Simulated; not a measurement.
# Cs2TcCl6 (started from the K2PtCl6 type) (Fm-3m): how robust is the cRPA U?, part 2 of 2

What does U in Cs2TcCl6 (started from the K2PtCl6 type) (Fm-3m) depend on besides the window?

Constrained RPA on LDA, plane waves, PAW.

So far. Step 3 (Changed: 4×4×4 mesh): On the Tc t2g shell, screening brings the on-site interaction from 10.5 eV down to U = 2.92 eV. Step 4 (Changed: accuracy low): On the Tc t2g shell, screening brings the on-site interaction from 10.7 eV down to U = 2.99 eV.

The structure was built from a prototype and need not be the compound's stable phase.

### 6. Changed: potentials

The input, input.yaml:

```yaml
crystal:
  lattice:
    - [0.0, 4.8789073, 4.8789073]
    - [4.8789073, 0.0, 4.8789073]
    - [4.8789073, 4.8789073, 0.0]
  atoms:
    - { symbol: Cs, position: [0.25, 0.25, 0.25] }
    - { symbol: Cs, position: [0.75, 0.75, 0.75] }
    - { symbol: Tc, position: [0.0, 0.0, 0.0] }
    - { symbol: Cl, position: [0.2379682099, 0.2379682099, 0.7620317901] }
    - { symbol: Cl, position: [0.7620317901, 0.7620317901, 0.2379682099] }
    - { symbol: Cl, position: [0.2379682099, 0.7620317901, 0.2379682099] }
    - { symbol: Cl, position: [0.7620317901, 0.2379682099, 0.7620317901] }
    - { symbol: Cl, position: [0.7620317901, 0.2379682099, 0.2379682099] }
    - { symbol: Cl, position: [0.2379682099, 0.7620317901, 0.7620317901] }
kpoints:
  mp_grid: { grid: [4, 4, 4] }
hamiltonian:
  xc: lda
  pseudopotentials: { kind: paw, source: dft }
scf:
  occupations: { method: gaussian, width: 0.08 }
  n_extra_bands: 19
  max_iter: 150
  lower_state_search: "off"
output:
  crpa:
    kmesh: [2, 2, 2]
    target_bands: [v2, c1]
    projections: [{ species: Tc, l: d, shell: 4, orbitals: [dxz, dyz, dxy] }]
```

Launch:

```
> dft run input.yaml --threads 4 --pin off --max-ram 14745MiB --backend cpu --events-out ev --progress --plain --runs-dir out
```

Numbers of over 12 decimals in the logs are rounded to 6 here.

Log:

```text
[...]
Crystal: 9 atoms, lattice volume = 232.272 Å³
Basis set: ecut = 660 eV, 8873 PW (Γ)
Bands: 57, of which v1, the nominal top of the filled ones, is band 38 counted from 1 (37 counted from 0)
Symmetry: 48 space group operations
[...]
k-points: 8 of 64
[...]
k-point 7: bands = [... 34 lower, 3.5950, 3.5950, 5.4847, 5.4847, 5.7590, 7.8148, 8.3717, 12.0523, ... 15 higher]
[...]
χ-basis size per q: N_G = 832..869
[...]
Site 2, 4D, 3 of 5 d orbitals (Wannier functions 1, 2, 3; wannier90's mr 2, 3, 5):
      screened: U = 3.0047 eV, U' = 2.4463 eV, J = 0.2353 eV
      screened, to within: U = 7.4e-3 eV, U' = 7.4e-3 eV, J = 4.6e-4 eV
      bare: V = 10.6550 eV, V' = 9.8221 eV, J = 0.3419 eV
[...]
[key lines of the parts left out:]
SCF converged after 11 iterations
Free energy (F): -22607.834421 eV
Fermi energy:    5.534226 eV
```

It took 50 s on 4 threads of Arm Neoverse V2, shared host; peak memory 1.7 GiB; 3.1 min of CPU time.

This step gave:

```yaml
u: 3.005 eV
u_prime_inter_orbital: 2.446 eV
j: 0.2353 eV
bare_v: 10.66 eV
bare_j: 0.3419 eV
stated_bound_on_u: 0.007366 eV
u_over_bare_v: 0.2820
electrons_in_the_window: 3.000
head_of_the_constrained_inverse_dielectric_matrix: 0.2641
least_eigenvalue_of_the_projection_s_overlap: 0.6516
target_functions: 3
bands_in_the_sums: 78
width_of_the_target_bands: 0.6002 eV
weight_of_the_projected_orbitals_in_the_window: 0.6682
```

On the Tc t2g shell, screening brings the on-site interaction from 10.7 eV down to U = 3.00 eV.

### 7. Changed: volume +6 %

The cell differs from the one that the last finished run ended in (a 6.900 → 7.035 Å, b 6.900 → 7.035 Å, c 6.900 → 7.035 Å).

input.yaml: that of step 6 with these lines changed.

```diff
@@ -2,5 +2,5 @@
   lattice:
-    - [0.0, 4.8789073, 4.8789073]
-    - [4.8789073, 0.0, 4.8789073]
-    - [4.8789073, 4.8789073, 0.0]
+    - [0.0, 4.9745964425, 4.9745964425]
+    - [4.9745964425, 0.0, 4.9745964425]
+    - [4.9745964425, 4.9745964425, 0.0]
   atoms:
@@ -19,3 +19,2 @@
   xc: lda
-  pseudopotentials: { kind: paw, source: dft }
 scf:
@@ -30 +29,6 @@
     projections: [{ species: Tc, l: d, shell: 4, orbitals: [dxz, dyz, dxy] }]
+  local_orbitals:
+    kmesh: [4, 4, 4]
+    orbitals: [{ species: Tc, l: d, shell: 4, orbitals: [dxz, dyz, dxy] }]
+    window: { bands: [v2, c1] }
+    seedname: lo
```

Log:

```text
[...]
Crystal: 9 atoms, lattice volume = 246.209 Å³
Basis set: ecut = 500 eV, 6231 PW (Γ)
Bands: 57, of which v1, the nominal top of the filled ones, is band 38 counted from 1 (37 counted from 0)
Symmetry: 48 space group operations
[...]
k-points: 8 of 64
[...]
k-point 7: bands = [... 34 lower, 2.9445, 2.9445, 4.7390, 4.7390, 4.9764, 6.9012, 7.3872, 11.3031, ... 15 higher]
[...]
χ-basis size per q: N_G = 886..894
[...]
Site 2, 4D, 3 of 5 d orbitals (Wannier functions 1, 2, 3; wannier90's mr 2, 3, 5):
      screened: U = 3.0781 eV, U' = 2.5065 eV, J = 0.2424 eV
      screened, to within: U = 9.4e-3 eV, U' = 9.4e-3 eV, J = 8.6e-4 eV
      bare: V = 10.8193 eV, V' = 9.9725 eV, J = 0.3534 eV
[...]
[key lines of the parts left out:]
SCF converged after 10 iterations
Free energy (F): -22567.304412 eV
Fermi energy:    4.778587 eV
```

It took 28 s on 4 threads; peak memory 1.3 GiB.

Numbers from this step:

| Quantity | Value |
| --- | --- |
| U | 3.078 eV |
| U prime (inter-orbital) | 2.506 eV |
| J | 0.2424 eV |
| bare V | 10.82 eV |
| bare J | 0.3534 eV |
| stated bound on U | 0.009370 eV |
| U over bare V | 0.2845 |
| electrons in the window | 3.000 |
| head of the constrained inverse dielectric matrix | 0.2750 |
| least eigenvalue of the projection's overlap | 0.6619 |
| target functions | 3 |
| bands in the sums | 78 |
| r.m.s. miss of the model bands | 8.62e-4 eV |
| width of the target bands | 0.5151 eV |
| weight of the projected orbitals in the window | 0.6821 |

On the Tc t2g shell, screening brings the on-site interaction from 10.8 eV down to U = 3.08 eV.

### 8. Side by side

Times are wall times on 4 threads of Arm Neoverse V2, shared host, good to a factor of about two.

```
          run  bare V (eV)  U (eV)  J (eV)  bound on U (eV)  width (eV)     time
target window        10.65   3.007   0.235           0.0090        0.60     25 s
   4×4×4 mesh        10.47   2.918   0.232           0.0095        0.60  2.5 min
 accuracy low        10.65   2.987   0.233           0.0834        0.60     13 s
   potentials        10.66   3.005   0.235           0.0074        0.60     50 s
  volume +6 %        10.82   3.078   0.242           0.0094        0.52     28 s
```

### 9. Results

```json
{
 "target window": "U 3.01 eV, J 0.24 eV",
 "4×4×4 mesh": "U 2.92 eV, J 0.23 eV",
 "accuracy low": "U 2.99 eV, J 0.23 eV",
 "potentials": "U 3.00 eV, J 0.24 eV",
 "volume +6 %": "U 3.08 eV, J 0.24 eV"
}
```

4×4×4 mesh moves U by −0.09 eV at 6.1 times the time. Accuracy low moves U by −0.02 eV (within the solver's bounds, for the mean over orbitals). Potentials moves U by −0.002 eV (within the solver's bounds, for the mean over orbitals) at 2.0 times the time. Volume +6 % moves U by +0.07 eV. The printed bound covers the solver alone, not the mesh. The parent state is non-magnetic and the interaction static (zero frequency); U depends on the window and the orbitals, so it belongs to this model alone. Coarse meshes can leave U off its limit, most where the target bands are metallic.

[Paths, hosts, dates, memory and timing lines, banners, echoed tables and standing remarks are left out of the program output.]

[Logs are printed without paths, hosts, clocks, repeated set-up lines and the standing remarks that a program may print on its own settings, such as how far it seeks lower states.]

[Runs of the session that timed out or met a known fault of the program may be left out.]

[Hosts, paths, dates, database ids (printed as entryN), source tags and the programs' standing remarks are cut or masked in the printed files.]
